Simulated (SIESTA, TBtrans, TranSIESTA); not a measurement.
# 3 layers of LiF(001) between Al(100) leads (relaxed at zero bias, lead layers held): electron transport, part 3 of 4

A study of how the conductance of 3 layers of LiF(001) between Al(100) leads (relaxed at zero bias, lead layers held) changes with the level of theory. The current runs along the third cell vector; the first and last atoms are layers of the leads.

SIESTA 5.4.2, TranSIESTA 5.4.2 and TBtrans 5.4.2; PBE, numerical atomic orbitals (DZP), PseudoDojo norm-conserving files converted to PSML; other levels are named step by step (the session's first sound run).

So far. Step 3 (One principal layer of the lead): SIESTA lists orbital radii in bohr. The longest on the lead's atoms, 7.97 bohr, is 4.22 Å, so two such orbitals overlap up to 8.43 Å; the nearest atoms of layers two apart are 10.30 Å apart. The projectors of the pseudopotentials let the Hamiltonian reach a little farther than the overlap. Step 4 (The junction at zero bias): The open region is not held to a fixed charge; it ends 0.0027 electron under neutrality, which is small.

### 5. Transmission at zero bias

This step: PBE, numerical atomic orbitals (DZP), PseudoDojo norm-conserving files converted to PSML; open system by non-equilibrium Green functions (TBtrans 5.4.2).

With the Hamiltonian fixed, the transmission follows on an energy grid along the real axis; no further self-consistency is needed.

File TBT.fdf:

```
TS.Voltage 0 eV
%block TBT.k
  18 0 0 0.0
  0 18 0 0.0
  0 0 1 0.0
%endblock TBT.k
%block TBT.Contour.line
  from -0.62 eV to 0.62 eV
  delta 0.04 eV
  method mid-rule
%endblock TBT.Contour.line
TBT.T.Bulk true
TBT.DOS.Gf true
TBT.T.Eig 0
TBT.Elecs.Eta 0.0001 eV
%include DEV.fdf
```

Command:

```
$ OMP_NUM_THREADS=1 mpirun -n 4 tbtrans TBT.fdf > dzp.tbt0.out
```

Output:

```text
[set-up: chosen lines alone; mixer, timer, moment and ruler lines and repeats of a warning are left out throughout]
                           *  WELCOME TO TBtrans  *
reinit: Reading from file TBT.fdf
reinit: System Label: DEV
tbt: Number of transport k-points = 164
tbt: Electronic temperature (reference)             =  300.0000 K
tbt: No applied bias
tbt:           >> Electrodes <<
tbt: >> Left
tbt:   Chemical shift                               =    0.000000 eV
tbt:   Electronic temperature                       =  300.000000 K
tbt:   Electrode self-energy imaginary Eta          =  0.1000E-03 eV
tbt: >> Right
tbt:   Chemical shift                               =    0.000000 eV
tbt:   Electronic temperature                       =  300.000000 K
tbt:   Electrode self-energy imaginary Eta          =  0.1000E-03 eV
ts:              >> TBtrans contour <<
 Left principal cell is perfect!
 Right principal cell is perfect!
Region (11): [A]-device
  [ 5 -- 15 ]
  [ 1 -- 4 ]
  [ 16 -- 19 ]
  [ 12 -- 15 ]
Region (3): [TRI] device region
tbt: [memory] sum of electrode and sparse: 11.793 MB
tbt: Estimated file size of DEV.TBT.nc: 4.451 MB
[...]
Currents (ensure entire Fermi function window):
Left -> Right, V [V] / I [A]:  0.00000     V /  0.00000     A
Left -> Right, V [V] / P [W]:  0.00000     V /  0.00000     W
```

The job ended after 49 s (4 MPI ranks of Arm Neoverse N1, shared host; peak memory 0.2 GiB).

This step gave:

```yaml
transmission_at_the_fermi_level: 2.79e-4
open_channels_of_the_lead: 1.682
conductance: 3.75e-4 G₀
conductance_per_area: 3.56e11 S/m²
```

One spin. Transmission against energy, zero at the Fermi level:

energy (eV), log10 transmission and a bar from the least value:
```
   -0.600       -4.1 ##
   -0.560       -4.1 ##
   -0.520       -4.1 #
   -0.480       -4.2 #
   -0.440       -4.2 #
   -0.400       -4.1 ##
   -0.360       -3.8 ######
   -0.320       -4.2 
   -0.280       -4.2 
   -0.240       -4.1 #
   -0.200       -2.6 ######################
   -0.160       -3.5 ##########
   -0.120       -2.0 ##############################
   -0.080       -4.2 #
   -0.040       -4.0 ####
    0.000       -3.6 #########
    0.040       -3.0 #################
    0.080       -4.2 #
    0.120       -4.1 #
    0.160       -4.1 #
    0.200       -4.1 ##
    0.240       -4.0 ###
    0.280       -2.6 ######################
    0.320       -4.2 #
    0.360       -4.2 
    0.400       -4.2 
    0.440       -4.2 
    0.480       -4.1 ##
    0.520       -3.1 ################
    0.560       -2.9 ###################
    0.600       -3.3 #############
```

At the mean Fermi level; k in fractions of b1, b2. Transmission by k, the first 40 of 164 rows:

```
      k1       k2    weight         t
 -0.4444        0  0.006173   4.98e-4
 -0.3889        0  0.006173   4.01e-5
 -0.3333        0  0.006173   1.44e-5
 -0.2778        0  0.006173   5.96e-5
 -0.2222        0  0.006173   6.08e-5
 -0.1667        0  0.006173   1.44e-5
 -0.1111        0  0.006173   7.28e-6
-0.05556        0  0.006173   7.82e-5
       0        0  0.003086   1.30e-4
     0.5        0  0.003086   5.02e-4
 -0.4444  0.05556  0.006173   4.41e-4
 -0.3889  0.05556  0.006173   4.24e-5
 -0.3333  0.05556  0.006173   1.08e-5
 -0.2778  0.05556  0.006173   4.38e-5
 -0.2222  0.05556  0.006173   5.65e-5
 -0.1667  0.05556  0.006173   1.98e-5
 -0.1111  0.05556  0.006173   1.29e-6
-0.05556  0.05556  0.006173   4.31e-5
       0  0.05556  0.006173   7.82e-5
 0.05556  0.05556  0.006173   4.31e-5
  0.1111  0.05556  0.006173   1.29e-6
  0.1667  0.05556  0.006173   1.98e-5
  0.2222  0.05556  0.006173   5.65e-5
  0.2778  0.05556  0.006173   4.38e-5
  0.3333  0.05556  0.006173   1.08e-5
  0.3889  0.05556  0.006173   4.24e-5
  0.4444  0.05556  0.006173   4.41e-4
     0.5  0.05556  0.006173   4.35e-4
 -0.4444   0.1111  0.006173   3.04e-4
 -0.3889   0.1111  0.006173  0.008619
 -0.3333   0.1111  0.006173   5.46e-6
 -0.2778   0.1111  0.006173   2.72e-6
 -0.2222   0.1111  0.006173   4.44e-5
 -0.1667   0.1111  0.006173   3.39e-5
 -0.1111   0.1111  0.006173   5.98e-6
-0.05556   0.1111  0.006173   1.29e-6
       0   0.1111  0.006173   7.28e-6
 0.05556   0.1111  0.006173   1.29e-6
  0.1111   0.1111  0.006173   5.98e-6
  0.1667   0.1111  0.006173   3.39e-5
```

Mulliken DOS an atom, one spin over height of the atomic layer and energy from the Fermi level.

Ten even steps from '0' (0.00 states/eV) to '9' (1.09 states/eV), each cell a mean:
```
12000211
12000211
11000111
11000111
11000111
12000111
12000111
11000111
11000111
11000111
11000222
11000111
11000222
12000432
12000111
11000111
11000111
96000111
11000111
11000111
11000111
11000111
```
Columns: height of the atomic layer (Å) from 9.11 to 24.5 (not evenly spaced); rows upwards: energy from the Fermi level (eV) from -0.6 to 0.6.

One spin. Open channels of the lead against energy, zero at the Fermi level:

energy (eV), open channels of the lead and a bar from the least value:
```
   -0.600       1.53 ###
   -0.560       1.53 ###
   -0.480       1.52 #
   -0.440       1.53 ###
   -0.360       1.51 
   -0.320       1.51 
   -0.240       1.53 ###
   -0.200       1.55 ####
   -0.160       1.56 ######
   -0.080       1.66 #################
   -0.040       1.71 ######################
    0.000       1.68 ####################
    0.040       1.71 ######################
    0.080       1.70 ######################
    0.160       1.70 ######################
    0.200       1.75 ###########################
    0.240       1.77 ##############################
    0.320       1.74 ##########################
    0.360       1.66 #################
    0.440       1.70 ######################
    0.480       1.70 ######################
    0.560       1.68 ###################
    0.600       1.75 ###########################
```

One spin; device region. Density of states, device against energy, zero at the Fermi level; read off at these points:

```
energy (eV)  density of states, device (states/eV)
     -0.600                                  0.797
     -0.560                                  0.810
     -0.520                                  0.781
     -0.480                                  0.771
     -0.440                                  0.784
     -0.400                                  0.819
     -0.360                                   3.06
     -0.320                                  0.796
     -0.280                                  0.808
     -0.240                                  0.824
     -0.200                                   1.08
     -0.160                                  0.895
     -0.120                                   2.50
     -0.080                                  0.877
     -0.040                                  0.956
      0.000                                  0.974
      0.040                                   1.32
      0.080                                  0.921
      0.120                                  0.918
      0.160                                  0.912
      0.200                                  0.940
      0.240                                  0.964
      0.280                                   1.23
      0.320                                  0.933
      0.360                                  0.893
      0.400                                  0.901
      0.440                                  0.992
      0.480                                  0.923
      0.520                                   1.18
      0.560                                   1.10
      0.600                                   1.08
```

The conductance is 3.8e-4 G0. That is a thermal mean; T at the Fermi level itself gives 2.8e-4 G0, and T(E) is not smooth near it. By hand: With G0 = 2e²/h = 77.48 µS, G = 3.8e-4 × 77.48 µS = 0.0291 µS, a resistance of 34.4 MΩ a cell. Per area that is a resistance of 2.81 Ω µm². The largest transmission lies at k = (-0.39, 0.11), 0.0086.

### 6. Self-consistent junction, 0 V, case periodic cell

This step: PBE, numerical atomic orbitals (DZP), PseudoDojo norm-conserving files converted to PSML; periodic run of the junction (SIESTA 5.4.2).

Changed here: periodic cell. A periodic run needs no contour and no self-energies in its cycle; at zero bias it agrees with the open one where the leads screen well.

File DEV.fdf:

```
SystemLabel DEV
NumberOfAtoms 19
NumberOfSpecies 3
%block ChemicalSpeciesLabel
  1 13 Al
  2 9 F
  3 3 Li
%endblock ChemicalSpeciesLabel
LatticeConstant 1.0 Ang
%block LatticeVectors
  2.856711 0.000000 0.000000
  0.000000 2.856711 0.000000
  0.000000 0.000000 33.500000
%endblock LatticeVectors
AtomicCoordinatesFormat Ang
%block AtomicCoordinatesAndAtomicSpecies
  0.000000 0.000000 1.010000 1
  1.428356 1.428356 3.030000 1
  0.000000 0.000000 5.050000 1
  1.428356 1.428356 7.070000 1
  0.000000 0.000000 9.114569 1
  1.428356 1.428356 11.144045 1
  1.428356 1.428356 13.758245 2
  0.000000 0.000000 13.751056 3
  0.000000 0.000000 15.739148 2
  1.428356 1.428356 15.739056 3
  1.428356 1.428356 17.720485 2
  0.000000 0.000000 17.728286 3
  1.428356 1.428356 20.342967 1
  0.000000 0.000000 22.386142 1
  1.428356 1.428356 24.450554 1
  0.000000 0.000000 26.430000 1
  1.428356 1.428356 28.450000 1
  0.000000 0.000000 30.470000 1
  1.428356 1.428356 32.490000 1
%endblock AtomicCoordinatesAndAtomicSpecies
XC.Functional GGA
XC.Authors PBE
PAO.BasisSize DZP
PAO.EnergyShift 0.01 Ry
PAO.SplitNorm 0.15
Mesh.Cutoff 300 Ry
ElectronicTemperature 300 K
Spin non-polarized
MaxSCFIterations 200
SCF.MustConverge true
SCF.DM.Tolerance 0.0001
SCF.H.Tolerance 0.001 eV
SCF.Mixer.Method Pulay
SCF.Mixer.Weight 0.05
SCF.Mixer.History 10
WriteMullikenPop 1
PAO.Polarization.NonPerturbative true
%block kgrid.MonkhorstPack
  10 0 0 0.0
  0 10 0 0.0
  0 0 2 0.0
%endblock kgrid.MonkhorstPack
%block TS.Elecs
  Left
  Right
%endblock TS.Elecs
%block TS.Elec.Left
  HS ELEC.TSHS
  DM-init bulk
  chemical-potential Left
  semi-inf-direction -A3
  electrode-position 1
  bulk true
  Eta 0.0001 eV
  Out-of-core true
  tbt.Out-of-core false
%endblock TS.Elec.Left
%block TS.Elec.Right
  HS ELEC.TSHS
  DM-init bulk
  chemical-potential Right
  semi-inf-direction +A3
  electrode-position end -1
  bulk true
  Eta 0.0001 eV
  Out-of-core true
  tbt.Out-of-core false
%endblock TS.Elec.Right
%block TS.ChemPots
  Left
  Right
%endblock TS.ChemPots
%block TS.ChemPot.Left
  mu V/2
  contour.eq
    begin
      C-Left
      T-Left
    end
%endblock TS.ChemPot.Left
%block TS.Contour.C-Left
  part circle
  from -70.0 eV + V/2 to -10 kT + V/2
  points 40
  method g-legendre
%endblock TS.Contour.C-Left
%block TS.Contour.T-Left
  part tail
  from prev to inf
  points 10
  method g-fermi
%endblock TS.Contour.T-Left
%block TS.ChemPot.Right
  mu -V/2
  contour.eq
    begin
      C-Right
      T-Right
    end
%endblock TS.ChemPot.Right
%block TS.Contour.C-Right
  part circle
  from -70.0 eV - V/2 to -10 kT - V/2
  points 40
  method g-legendre
%endblock TS.Contour.C-Right
%block TS.Contour.T-Right
  part tail
  from prev to inf
  points 10
  method g-fermi
%endblock TS.Contour.T-Right
TS.Elecs.Neglect.Principal true
TS.Contours.Eq.Pole 2.5 eV
%block TS.Contours.nEq
  neq
%endblock TS.Contours.nEq
%block TS.Contour.nEq.neq
  part line
  from -|V|/2 - 5 kT to |V|/2 + 5 kT
  delta 0.02 eV
  method mid-rule
%endblock TS.Contour.nEq.neq
Diag.ParallelOverK true
SaveElectrostaticPotential true
DM.UseSaveDM true
SolutionMethod diagon
TS.HS.Save true
```

Command:

```
$ OMP_NUM_THREADS=1 mpirun -n 4 siesta DEV.fdf > periodic.scf0.out
```

Output:

```text
[...]
initatomlists: Number of atoms, orbitals, and projectors:     19   226   297
siesta: k-grid: Number of k-points = 116
Attempting to read DM from file... Failed...
InitMesh: MESH = 30 x 30 x 360 = 324000
[...]
iscf     Eharris(eV)        E_KS(eV)     FreeEng(eV)     dDmax    Ef(eV) dHmax(eV)
[...]
scf:   21    -3426.460032    -3426.460030    -3426.473042  0.000141 -5.079919  0.003662
   scf:   22    -3426.460032    -3426.460031    -3426.473042  0.000071 -5.079785  0.002600
   scf:   23    -3426.460032    -3426.460032    -3426.473042  0.000147 -5.079654  0.001160
   scf:   24    -3426.460032    -3426.460032    -3426.473042  0.000029 -5.079615  0.000720
[...]
SCF Convergence by DM+H criterion
max |DM_out - DM_in|         :     0.0000290444
max |H_out - H_in|      (eV) :     0.0007197353
SCF cycle converged after 24 iterations
siesta:         Total =   -3426.460032
siesta:         Fermi =      -5.079615
Job completed
```

It took 3 min on 4 MPI ranks; peak memory 1.2 GiB.

Counted from each run's Fermi level, the end layer's on-site energies lie 0.034 eV from those of the bulk electrode, a small step on average.

### 7. T(E) at 0 V, case periodic cell

This step: PBE, numerical atomic orbitals (DZP), PseudoDojo norm-conserving files converted to PSML; Hamiltonian of the periodic cell between leads' self-energies (TBtrans 5.4.2).

Changes to TBT.fdf since step 5:

```diff
@@ -1,2 +1,3 @@
 TS.Voltage 0 eV
+TBT.HS DEV.TSHS
 %block TBT.k
```

Command:

```
$ OMP_NUM_THREADS=1 mpirun -n 4 tbtrans TBT.fdf > periodic.tbt0.out
```

Output:

```text
[set-up: chosen lines alone; mixer, timer, moment and ruler lines and repeats of a warning are left out throughout]
                           *  WELCOME TO TBtrans  *
reinit: Reading from file TBT.fdf
reinit: System Label: DEV
tbt: Number of transport k-points = 164
tbt: Electronic temperature (reference)             =  300.0000 K
tbt: No applied bias
tbt:           >> Electrodes <<
tbt: >> Left
tbt:   Chemical shift                               =    0.000000 eV
tbt:   Electronic temperature                       =  300.000000 K
[...]
tbt:   Chemical shift                               =    0.000000 eV
tbt:   Electronic temperature                       =  300.000000 K
tbt:   Electrode self-energy imaginary Eta          =  0.1000E-03 eV
ts:              >> TBtrans contour <<
 Left principal cell is perfect!
 Right principal cell is perfect!
Region (11): [A]-device
  [ 5 -- 15 ]
  [ 1 -- 4 ]
  [ 16 -- 19 ]
  [ 12 -- 15 ]
Region (3): [TRI] device region
tbt: [memory] sum of electrode and sparse: 11.793 MB
tbt: Estimated file size of DEV.TBT.nc: 4.451 MB
[...]
Currents (ensure entire Fermi function window):
Left -> Right, V [V] / I [A]:  0.00000     V /  0.00000     A
Left -> Right, V [V] / P [W]:  0.00000     V /  0.00000     W
```

It took 49 s on 4 MPI ranks; peak memory 0.21 GiB.

One spin. Transmission against energy, zero at the Fermi level:

```
energy (eV)  transmission
     -0.600        9.7e-4
     -0.560        1.6e-4
     -0.520        7.1e-5
     -0.480        6.6e-5
     -0.440        6.2e-5
     -0.400        6.4e-5
     -0.360        7.2e-4
     -0.320        6.1e-5
     -0.280        5.9e-5
     -0.240        6.3e-5
     -0.200        1.2e-4
     -0.160        8.4e-4
     -0.120       0.00734
     -0.080        7.7e-5
     -0.040        6.8e-5
      0.000        4.2e-4
      0.040       0.00571
      0.080        7.0e-5
      0.120        6.9e-5
      0.160        7.2e-5
      0.200        7.8e-5
      0.240        8.7e-5
      0.280        2.8e-4
      0.320        1.6e-4
      0.360        5.7e-5
      0.400        5.7e-5
      0.440        5.9e-5
      0.480        6.8e-5
      0.520        1.9e-4
      0.560       0.00107
      0.600       0.00194
```

The conductance is 9.6e-4 G0, 2.6 times that of the case PBE, DZP. That is a thermal mean; T at the Fermi level itself gives 4.2e-4 G0, and T(E) is not smooth near it. One point of the energy grid, at +0.04 eV, carries about 81 % of the thermally weighted sum, so the grid doesn't resolve T(E) there and the value is uncertain. Per area that is a resistance of 1.10 Ω µm².

### 8. Self-consistent junction, 0 V, case basis SZP, periodic cell

This step: PBE, numerical atomic orbitals (SZP), PseudoDojo norm-conserving files converted to PSML; periodic run of the junction (SIESTA 5.4.2).

Changed here: basis SZP, periodic cell. A smaller basis is cheaper as a rule and a larger one more complete; the conductance shows what that is worth. The electrode was run again at this level first.

Changes to DEV.fdf since step 6:

```diff
@@ -38,3 +38,3 @@
 XC.Authors PBE
-PAO.BasisSize DZP
+PAO.BasisSize SZP
 PAO.EnergyShift 0.01 Ry
```

Command:

```
$ OMP_NUM_THREADS=1 mpirun -n 4 siesta DEV.fdf > szp.scf0.out
```

Output:

```text
[...]
initatomlists: Number of atoms, orbitals, and projectors:     19   159   297
siesta: k-grid: Number of k-points = 116
Attempting to read DM from file... Failed...
InitMesh: MESH = 30 x 30 x 360 = 324000
[...]
iscf     Eharris(eV)        E_KS(eV)     FreeEng(eV)     dDmax    Ef(eV) dHmax(eV)
[...]
scf:   23    -3422.491135    -3422.491134    -3422.504540  0.000063 -5.016100  0.002178
   scf:   24    -3422.491136    -3422.491135    -3422.504540  0.000026 -5.016023  0.001737
   scf:   25    -3422.491135    -3422.491135    -3422.504540  0.000013 -5.015975  0.001140
   scf:   26    -3422.491134    -3422.491135    -3422.504540  0.000009 -5.015944  0.000734
[...]
SCF Convergence by DM+H criterion
max |DM_out - DM_in|         :     0.0000087176
max |H_out - H_in|      (eV) :     0.0007340394
SCF cycle converged after 26 iterations
siesta:         Total =   -3422.491135
siesta:         Fermi =      -5.015944
Job completed
```

Run time: 2 min. Hardware: 4 MPI ranks; peak memory 1.1 GiB.

Counted from each run's Fermi level, the end layer's on-site energies lie 0.040 eV from those of the bulk electrode, a small step on average. The largest force on an atom between the electrode layers is 0.48 eV/Å.

### 9. T(E) at 0 V, case basis SZP, periodic cell

This step: PBE, numerical atomic orbitals (SZP), PseudoDojo norm-conserving files converted to PSML; Hamiltonian of the periodic cell between leads' self-energies (TBtrans 5.4.2).

TBT.fdf is that of step 7.

Command:

```
$ OMP_NUM_THREADS=1 mpirun -n 4 tbtrans TBT.fdf > szp.tbt0.out
```

Output:

```text
[set-up: chosen lines alone; mixer, timer, moment and ruler lines and repeats of a warning are left out throughout]
                           *  WELCOME TO TBtrans  *
reinit: Reading from file TBT.fdf
reinit: System Label: DEV
tbt: Number of transport k-points = 164
tbt: Electronic temperature (reference)             =  300.0000 K
tbt: No applied bias
tbt:           >> Electrodes <<
tbt: >> Left
tbt:   Chemical shift                               =    0.000000 eV
tbt:   Electronic temperature                       =  300.000000 K
[...]
tbt:   Chemical shift                               =    0.000000 eV
tbt:   Electronic temperature                       =  300.000000 K
tbt:   Electrode self-energy imaginary Eta          =  0.1000E-03 eV
ts:              >> TBtrans contour <<
 Left principal cell is perfect!
 Right principal cell is perfect!
Region (11): [A]-device
  [ 5 -- 15 ]
  [ 1 -- 4 ]
  [ 16 -- 19 ]
  [ 12 -- 15 ]
Region (3): [TRI] device region
tbt: [memory] sum of electrode and sparse: 7.242 MB
tbt: Estimated file size of DEV.TBT.nc: 3.151 MB
[...]
Currents (ensure entire Fermi function window):
Left -> Right, V [V] / I [A]:  0.00000     V /  0.00000     A
Left -> Right, V [V] / P [W]:  0.00000     V /  0.00000     W
```

The job ended after 21 s (4 MPI ranks; peak memory 0.21 GiB).

One spin. Transmission against energy, zero at the Fermi level:

energy (eV), log10 transmission and a bar from the least value:
```
   -0.600       -3.1 ################
   -0.560       -3.4 ###########
   -0.520       -4.0 #
   -0.480       -4.1 #
   -0.440       -4.1 #
   -0.400       -4.1 #
   -0.360       -2.1 ##############################
   -0.320       -4.1 #
   -0.280       -4.1 
   -0.240       -4.1 #
   -0.200       -3.8 #####
   -0.160       -2.6 #######################
   -0.120       -2.1 ##############################
   -0.080       -3.7 #######
   -0.040       -4.0 #
    0.000       -3.2 ##############
    0.040       -2.1 ##############################
    0.080       -4.0 ##
    0.120       -4.0 ##
    0.160       -4.0 ##
    0.200       -3.9 ###
    0.240       -3.8 ####
    0.280       -3.2 ##############
    0.320       -3.5 ##########
    0.360       -4.1 
    0.400       -4.1 
    0.440       -4.1 
    0.480       -4.0 #
    0.520       -3.6 ########
    0.560       -2.5 #######################
    0.600       -2.4 ##########################
```

The conductance is 0.00131 G0, 3.5 times that of the case PBE, DZP. That is a thermal mean; T at the Fermi level itself gives 6.2e-4 G0, and T(E) is not smooth near it. One point of the energy grid, at +0.04 eV, carries about 81 % of the thermally weighted sum, so the grid doesn't resolve T(E) there and the value is uncertain. Per area that is a resistance of 0.805 Ω µm².

(Part 3 of 4 ends here.)

[Logs are printed without paths, hosts, clocks, repeated set-up lines and the standing remarks that a program may print on its own settings, such as how far it seeks lower states.]

[Hosts, paths, dates, database ids (printed as entryN), source tags and the programs' standing remarks are cut or masked in the printed files.]

[The hand estimate by Mott's formula is printed only where it lies within 25 % of the full integral.]
